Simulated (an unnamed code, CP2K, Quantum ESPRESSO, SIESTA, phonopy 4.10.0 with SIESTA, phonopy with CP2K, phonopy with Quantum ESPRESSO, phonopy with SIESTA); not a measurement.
# TaSb3 (Pm-3m): frozen phonons in the unit cell, part 2 of 3

Is this structure of TaSb3 (Pm-3m) stable at the zone centre, and do the programs agree?

Quantum ESPRESSO 7.5; DFT LDA, plane waves, GBRV ultrasoft pseudopotentials (first level; the others are named where they enter).

So far, highest optical zone-centre mode (no LO-TO term) (cm⁻¹): step 5 (force constants by phonopy, Quantum ESPRESSO LDA (own cell)) 133.

The structure was built from a prototype and need not be the compound's stable phase.

## (7) Displaced cells, SIESTA LDA DZP (own cell)

Level of this step: DFT LDA, numerical atomic orbitals (DZP), PseudoDojo norm-conserving pseudopotentials converted to PSML (SIESTA).

Input file forces.py:

```python
import os
import numpy as np
from ase.io import read, write
from ase.units import Rydberg
from ase.calculators.siesta import Siesta
from ase.calculators.siesta.parameters import Species
from glob import glob

def calculator(label):
    return Siesta(label='siesta', directory=label, command='mpirun -n 4 siesta < PREFIX.fdf > PREFIX.out', xc='PW92', basis_set='DZP',
                  energy_shift=0.02 * Rydberg, mesh_cutoff=800 * Rydberg, spin='non-polarized', pseudo_path=os.path.abspath('pseudo'), symlink_pseudos=True,
                  species=[Species(symbol=e, basis_set='DZP', pseudopotential=e + '.psml') for e in ['Ta', 'Sb']],
                  fdf_arguments={'kgrid.MonkhorstPack': ['10 0 0 0.0', '0 10 0 0.0', '0 0 10 0.0'], 'SCF.DM.Tolerance': 1e-6, 'MaxSCFIterations': 200, 'SCF.MustConverge': True,
                                 'ElectronicTemperature': '0.1 eV', 'SCF.Mixer.Weight': 0.2, 'SCF.Mixer.History': 8, 'Diag.ParallelOverK': True,
                                 'Grid.CellSampling': ['0.5 0.5 0.0', '0.5 0.0 0.5', '0.0 0.5 0.5']})

forces = []
for name in sorted(glob('POSCAR-*')):
    atoms = read(name, format='vasp')
    atoms.calc = calculator(name.replace('POSCAR', 'disp'))
    forces.append(atoms.get_forces())
    print(name, 'energy', round(atoms.get_potential_energy(), 6), 'eV  largest force', round(float(abs(forces[-1]).max()), 5), 'eV/A', flush=True)
np.save('forces.npy', np.array(forces))
```

Input file POSCAR:

```
Ta Sb
 1.0000000000000000
     4.4618584000000006    0.0000000000000000    0.0000000000000000
     0.0000000000000000    4.4618584000000006    0.0000000000000000
     0.0000000000000000    0.0000000000000000    4.4618584000000006
 Ta  Sb 
   1   3
Direct
  0.0000000000000000  0.0000000000000000  0.0000000000000000
  0.0000000000000000  0.5000000000000000  0.5000000000000000
  0.5000000000000000  0.0000000000000000  0.5000000000000000
  0.5000000000000000  0.5000000000000000  0.0000000000000000
```

Input file displace.py:

```python
import phonopy
from phonopy.interface.calculator import read_crystal_structure, write_supercells_with_displacements

cell, info = read_crystal_structure('POSCAR', interface_mode='vasp')
ph = phonopy.Phonopy(cell, supercell_matrix=[1, 1, 1], primitive_matrix='P')
ph.generate_displacements(distance=0.02)
write_supercells_with_displacements('vasp', ph.supercell, ph.supercells_with_displacements)
ph.save('phonopy_disp.yaml')
print(len(ph.supercells_with_displacements), 'displaced supercells of', len(ph.supercell), 'atoms')
```

Run with:

```console
$ python displace.py
$ python forces.py
```

Output:

```text
POSCAR-001 energy -9171.317979 eV  largest force 0.03817 eV/A
POSCAR-002 energy -9171.316667 eV  largest force 0.10518 eV/A
```

Worked out from the results:

```yaml
net_force_left_over_by_displaced_cell: 2.20e-4, 1.70e-4 eV/Å
```

The largest force components lie between 0.038 and 0.11 eV/Å.

## (8) From forces to phonons, SIESTA LDA DZP (own cell)

Input file phonons.py:

```python
import numpy as np
import phonopy

ph = phonopy.load('phonopy_disp.yaml', produce_fc=False, is_nac=False)
f = np.load('forces.npy')
ph.forces = f - f.mean(axis=1, keepdims=True)
ph.produce_force_constants()
ph.symmetrize_force_constants()
ph.run_qpoints([[0, 0, 0]])
print('THz', np.round(ph.qpoints.frequencies[0], 3))
ph.set_irreps([0, 0, 0], degeneracy_tolerance=0.05)
ph.show_irreps()
```

Run with:

```console
$ python phonons.py
```

Output:

```text
THz [-1.976 -1.976 -1.976 -0.513 -0.513 -0.513 -0.    -0.     0.     4.909
  4.909  4.909]

-------------------------------
  Irreducible representations
-------------------------------
q-point: [0. 0. 0.]
Point group: m-3m
Point group at q-point: m-3m

Original rotation matrices:

     1         2         3         4         5         6
 --------  --------  --------  --------  --------  --------
  1  0  0  -1  0  0   0 -1  0   0  1  0  -1  0  0   1  0  0
  0  1  0   0 -1  0   1  0  0  -1  0  0   0 -1  0   0  1  0
  0  0  1   0  0 -1   0  0  1   0  0 -1   0  0  1   0  0 -1

     7         8         9        10        11        12
 --------  --------  --------  --------  --------  --------
  0  1  0   0 -1  0   1  0  0  -1  0  0   0 -1  0   0  1  0
 -1  0  0   1  0  0   0 -1  0   0  1  0  -1  0  0   1  0  0
  0  0  1   0  0 -1   0  0 -1   0  0  1   0  0 -1   0  0  1

    13        14        15        16        17        18
 --------  --------  --------  --------  --------  --------
 -1  0  0   1  0  0   0  1  0   0 -1  0   0  0  1   0  0 -1
  0  1  0   0 -1  0   1  0  0  -1  0  0   1  0  0  -1  0  0
  0  0 -1   0  0  1   0  0 -1   0  0  1   0  1  0   0 -1  0

    19        20        21        22        23        24
 --------  --------  --------  --------  --------  --------
  0  0  1   0  0 -1   0  0  1   0  0 -1   0  0  1   0  0 -1
  0 -1  0   0  1  0  -1  0  0   1  0  0   0  1  0   0 -1  0
  1  0  0  -1  0  0   0 -1  0   0  1  0  -1  0  0   1  0  0

    25        26        27        28        29        30
 --------  --------  --------  --------  --------  --------
  0  0 -1   0  0  1   0  0 -1   0  0  1   0  0 -1   0  0  1
  1  0  0  -1  0  0   0 -1  0   0  1  0  -1  0  0   1  0  0
  0 -1  0   0  1  0  -1  0  0   1  0  0   0  1  0   0 -1  0

    31        32        33        34        35        36
 --------  --------  --------  --------  --------  --------
  0  0 -1   0  0  1   0  1  0   0 -1  0   1  0  0  -1  0  0
[...]
37        38        39        40        41        42
 --------  --------  --------  --------  --------  --------
[...]
43        44        45        46        47        48
 --------  --------  --------  --------  --------  --------
[...]
Transformation matrix:

 1.000  0.000  0.000
 0.000  1.000  0.000
 0.000  0.000  1.000

Rotation matrices after transformation matrix:

     E         i        C4        S4       C4^2       sgh
 --------  --------  --------  --------  --------  --------
[...]
C4        S4       C4^2       sgh       C2        sgd
 --------  --------  --------  --------  --------  --------
[...]
C4^2       sgh       C2        sgd       C3        S6
 --------  --------  --------  --------  --------  --------
[...]
C2        sgd       C3        S6        C4        S4
 --------  --------  --------  --------  --------  --------
[...]
C3        S6        C2        sgd       C3        S6
 --------  --------  --------  --------  --------  --------
[...]
C4        S4        C3        S6        C4        S4
 --------  --------  --------  --------  --------  --------
[...]
0  1  0   0 -1  0   0  0  1   0  0 -1   0  0  1   0  0 -1
  1  0  0  -1  0  0   1  0  0  -1  0  0   0 -1  0   0  1  0

    C3        S6        C2        sgd       C3        S6
 --------  --------  --------  --------  --------  --------
  0 -1  0   0  1  0  -1  0  0   1  0  0   0 -1  0   0  1  0
  0  0  1   0  0 -1   0  0  1   0  0 -1   0  0 -1   0  0  1
 -1  0  0   1  0  0   0  1  0   0 -1  0   1  0  0  -1  0  0

    C2        sgd       C3        S6        C4        S4
 --------  --------  --------  --------  --------  --------
 -1  0  0   1  0  0   0  1  0   0 -1  0   1  0  0  -1  0  0
  0  0 -1   0  0  1   0  0 -1   0  0  1   0  0 -1   0  0  1
  0 -1  0   0  1  0  -1  0  0   1  0  0   0  1  0   0 -1  0

Character table:

  1 (  -1.976): T1u
    ( 3,   0.0) ( 3, 180.0) ( 1,   0.0) ( 1, 180.0) ( 1, 180.0) ( 1,   0.0)
    ( 1,   0.0) ( 1, 180.0) ( 1, 180.0) ( 1,   0.0) ( 1, 180.0) ( 1,   0.0)
    ( 1, 180.0) ( 1,   0.0) ( 1, 180.0) ( 1,   0.0) ( 0,   0.0) ( 0,   0.0)
    ( 1, 180.0) ( 1,   0.0) ( 0,   0.0) ( 0,   0.0) ( 1,   0.0) ( 1, 180.0)
    ( 0,   0.0) ( 0,   0.0) ( 1, 180.0) ( 1,   0.0) ( 0,   0.0) ( 0,   0.0)
    ( 1,   0.0) ( 1, 180.0) ( 0,   0.0) ( 0,   0.0) ( 1,   0.0) ( 1, 180.0)
    ( 0,   0.0) ( 0,   0.0) ( 1, 180.0) ( 1,   0.0) ( 0,   0.0) ( 0,   0.0)
    ( 1, 180.0) ( 1,   0.0) ( 0,   0.0) ( 0,   0.0) ( 1,   0.0) ( 1, 180.0)

  4 (  -0.513): T2u
    ( 3,   0.0) ( 3, 180.0) ( 1, 180.0) ( 1,   0.0) ( 1, 180.0) ( 1,   0.0)
    ( 1, 180.0) ( 1,   0.0) ( 1, 180.0) ( 1,   0.0) ( 1,   0.0) ( 1, 180.0)
    ( 1, 180.0) ( 1,   0.0) ( 1,   0.0) ( 1, 180.0) ( 0,   0.0) ( 0,   0.0)
    ( 1,   0.0) ( 1, 180.0) ( 0,   0.0) ( 0,   0.0) ( 1, 180.0) ( 1,   0.0)
    ( 0,   0.0) ( 0,   0.0) ( 1,   0.0) ( 1, 180.0) ( 0,   0.0) ( 0,   0.0)
    ( 1, 180.0) ( 1,   0.0) ( 0,   0.0) ( 0,   0.0) ( 1, 180.0) ( 1,   0.0)
    ( 0,   0.0) ( 0,   0.0) ( 1,   0.0) ( 1, 180.0) ( 0,   0.0) ( 0,   0.0)
    ( 1,   0.0) ( 1, 180.0) ( 0,   0.0) ( 0,   0.0) ( 1, 180.0) ( 1,   0.0)

  7 (  -0.000): T1u
[...]
10 (   4.909): T1u
    ( 3,   0.0) ( 3, 180.0) ( 1,   0.0) ( 1, 180.0) ( 1, 180.0) ( 1,   0.0)
    ( 1,   0.0) ( 1, 180.0) ( 1, 180.0) ( 1,   0.0) ( 1, 180.0) ( 1,   0.0)
    ( 1, 180.0) ( 1,   0.0) ( 1, 180.0) ( 1,   0.0) ( 0,   0.0) ( 0,   0.0)
    ( 1, 180.0) ( 1,   0.0) ( 0,   0.0) ( 0,   0.0) ( 1,   0.0) ( 1, 180.0)
    ( 0,   0.0) ( 0,   0.0) ( 1, 180.0) ( 1,   0.0) ( 0,   0.0) ( 0,   0.0)
    ( 1,   0.0) ( 1, 180.0) ( 0,   0.0) ( 0,   0.0) ( 1,   0.0) ( 1, 180.0)
    ( 0,   0.0) ( 0,   0.0) ( 1, 180.0) ( 1,   0.0) ( 0,   0.0) ( 0,   0.0)
    ( 1, 180.0) ( 1,   0.0) ( 0,   0.0) ( 0,   0.0) ( 1,   0.0) ( 1, 180.0)
```

Numbers from this step:

| Item | Value |
| --- | --- |
| highest optical zone-centre mode (no LO-TO term) | 163.7 cm⁻¹ |
| lowest optical zone-centre mode | -65.92 cm⁻¹ |

No LO-TO term; unit eigenvectors of the mass-weighted matrix. The modes at Γ (shares of kinetic energy by element, %) (negative means imaginary):

```
mode  frequency (cm⁻¹)  symmetry  Ta %  Sb %
   1             -65.9       T1u    67    33
   2             -65.9       T1u    67    33
   3             -65.9       T1u    67    33
   4             -17.1       T2u     0   100
   5             -17.1       T2u     0   100
   6             -17.1       T2u     0   100
   7               0.0       T1u    33    67
   8               0.0       T1u    33    67
   9               0.0       T1u    33    67
  10             163.7       T1u     0   100
  11             163.7       T1u     0   100
  12             163.7       T1u     0   100
```

Displacements in mode 2 (-65.9 cm⁻¹), the largest set to 1:
```
Ta1 -0.01  0.20  1.00
Sb2  0.00 -0.09 -0.47
Sb3  0.00 -0.11 -0.47
Sb4  0.00 -0.09 -0.55
```

Displacements in mode 12 (163.7 cm⁻¹), the largest set to 1:
```
Ta1  0.04  0.00  0.00
Sb2  1.00  0.00  0.00
Sb3 -0.53  0.00  0.00
Sb4 -0.53  0.00  0.00
```

The highest optical mode goes from 133 cm⁻¹ in the first level to 164 cm⁻¹, in a cell 1.5 % smaller, far more than the cell should explain.

## (9) Side by side: Quantum ESPRESSO LDA GBRV ultrasoft 40 (own cell) and SIESTA LDA DZP (own cell)

Both runs label their modes, so like is set beside like.

Worked out from the results:

```
root-mean-square difference : 24.28 cm⁻¹
largest difference          : 30.25 cm⁻¹
```

Optical modes, paired by symmetry label. Frequencies side by side, by row:

```
q (reciprocal lattice)  mode  Quantum ESPRESSO LDA GBRV ultrasoft 40 (own cell) (cm⁻¹)  SIESTA LDA DZP (own cell) (cm⁻¹)
                 0 0 0     1                                                    -77.67                            -65.92
                 0 0 0     2                                                    -77.67                            -65.92
                 0 0 0     3                                                    -77.67                            -65.92
                 0 0 0     4                                                    -43.88                            -17.12
                 0 0 0     5                                                    -43.88                            -17.12
                 0 0 0     6                                                    -43.88                            -17.12
                 0 0 0    10                                                     133.5                             163.7
                 0 0 0    11                                                     133.5                             163.7
                 0 0 0    12                                                     133.5                             163.7
```

The largest difference on the solved modes is 30.2 cm⁻¹, 23 % of the first level's highest frequency, on a mode that goes from 133 to 164 cm⁻¹.

## (10) Forces on displaced atoms, CP2K LDA DZVP-MOLOPT-SR-GTH

Gaussian orbitals (DZVP-MOLOPT-SR-GTH) carry the states and a plane-wave grid the density; both limit the forces.

This step: DFT LDA, Gaussian and plane waves, DZVP-MOLOPT-SR-GTH basis, GTH pseudopotentials (CP2K 2026.2).

Input file forces.py:

```python
import os
import numpy as np
from ase.io import read, write
from ase.units import Rydberg
from ase.calculators.cp2k import CP2K
from glob import glob

INP = '''&FORCE_EVAL
 &DFT
  &XC
   &XC_FUNCTIONAL PADE
   &END
  &END
  &MGRID
   REL_CUTOFF 60
  &END
  &QS
   EPS_DEFAULT 1E-12
  &END
  &KPOINTS
   SCHEME MONKHORST-PACK 10 10 10
   GAMMA_CENTERED T
  &END
  &SCF
   EPS_SCF 2E-8
   SCF_GUESS ATOMIC
   ADDED_MOS 8
   &DIAGONALIZATION
   &END
   &MIXING
    METHOD BROYDEN_MIXING
    ALPHA 0.2
    NBUFFER 10
   &END
   &SMEAR
    METHOD FERMI_DIRAC
    ELECTRONIC_TEMPERATURE 1160
   &END
  &END
 &END
&END'''

def calculator(label):
    return CP2K(command='mpirun -n 4 cp2k.psmp -s', label=label, xc=None, basis_set='DZVP-MOLOPT-SR-GTH', basis_set_file='BASIS_MOLOPT',
                potential_file='GTH_POTENTIALS', pseudo_potential='GTH-PADE', cutoff=800 * Rydberg, max_scf=200,
                stress_tensor=False, print_level='MEDIUM', inp=INP)

forces = []
for name in sorted(glob('POSCAR-*')):
    atoms = read(name, format='vasp')
    atoms.calc = calculator(name.replace('POSCAR', 'disp'))
    forces.append(atoms.get_forces())
    print(name, 'energy', round(atoms.get_potential_energy(), 6), 'eV  largest force', round(float(abs(forces[-1]).max()), 5), 'eV/A', flush=True)
    atoms.calc.close()
np.save('forces.npy', np.array(forces))
```

Input file POSCAR:

```
Ta Sb
 1.0000000000000000
     4.4850041000000012    0.0000000000000000    0.0000000000000000
     0.0000000000000000    4.4850041000000012    0.0000000000000000
     0.0000000000000000    0.0000000000000000    4.4850041000000012
 Ta  Sb 
   1   3
Direct
  0.0000000000000000  0.0000000000000000  0.0000000000000000
  0.0000000000000000  0.5000000000000000  0.5000000000000000
  0.5000000000000000  0.0000000000000000  0.5000000000000000
  0.5000000000000000  0.5000000000000000  0.0000000000000000
```

displace.py is that of step 7.

Run with:

```console
$ python displace.py
$ python forces.py
```

Output:

```text
POSCAR-001 energy -2042.66331 eV  largest force 0.06355 eV/A
POSCAR-002 energy -2042.66209 eV  largest force 0.07688 eV/A
```

Numbers from this step:

| Property | Result |
| --- | --- |
| net force left over, by displaced cell | 0, 0 eV/Å |

The largest force components lie between 0.064 and 0.077 eV/Å.

[end of part 2 of 3]

[Host names and launcher messages were left out of these logs when they were recorded.]

[Logs are printed without paths, hosts, clocks, repeated set-up lines and the standing remarks that a program may print on its own settings, such as how far it seeks lower states.]

[Hosts, paths, dates, database ids (printed as entryN), source tags and the programs' standing remarks are cut or masked in the printed files.]
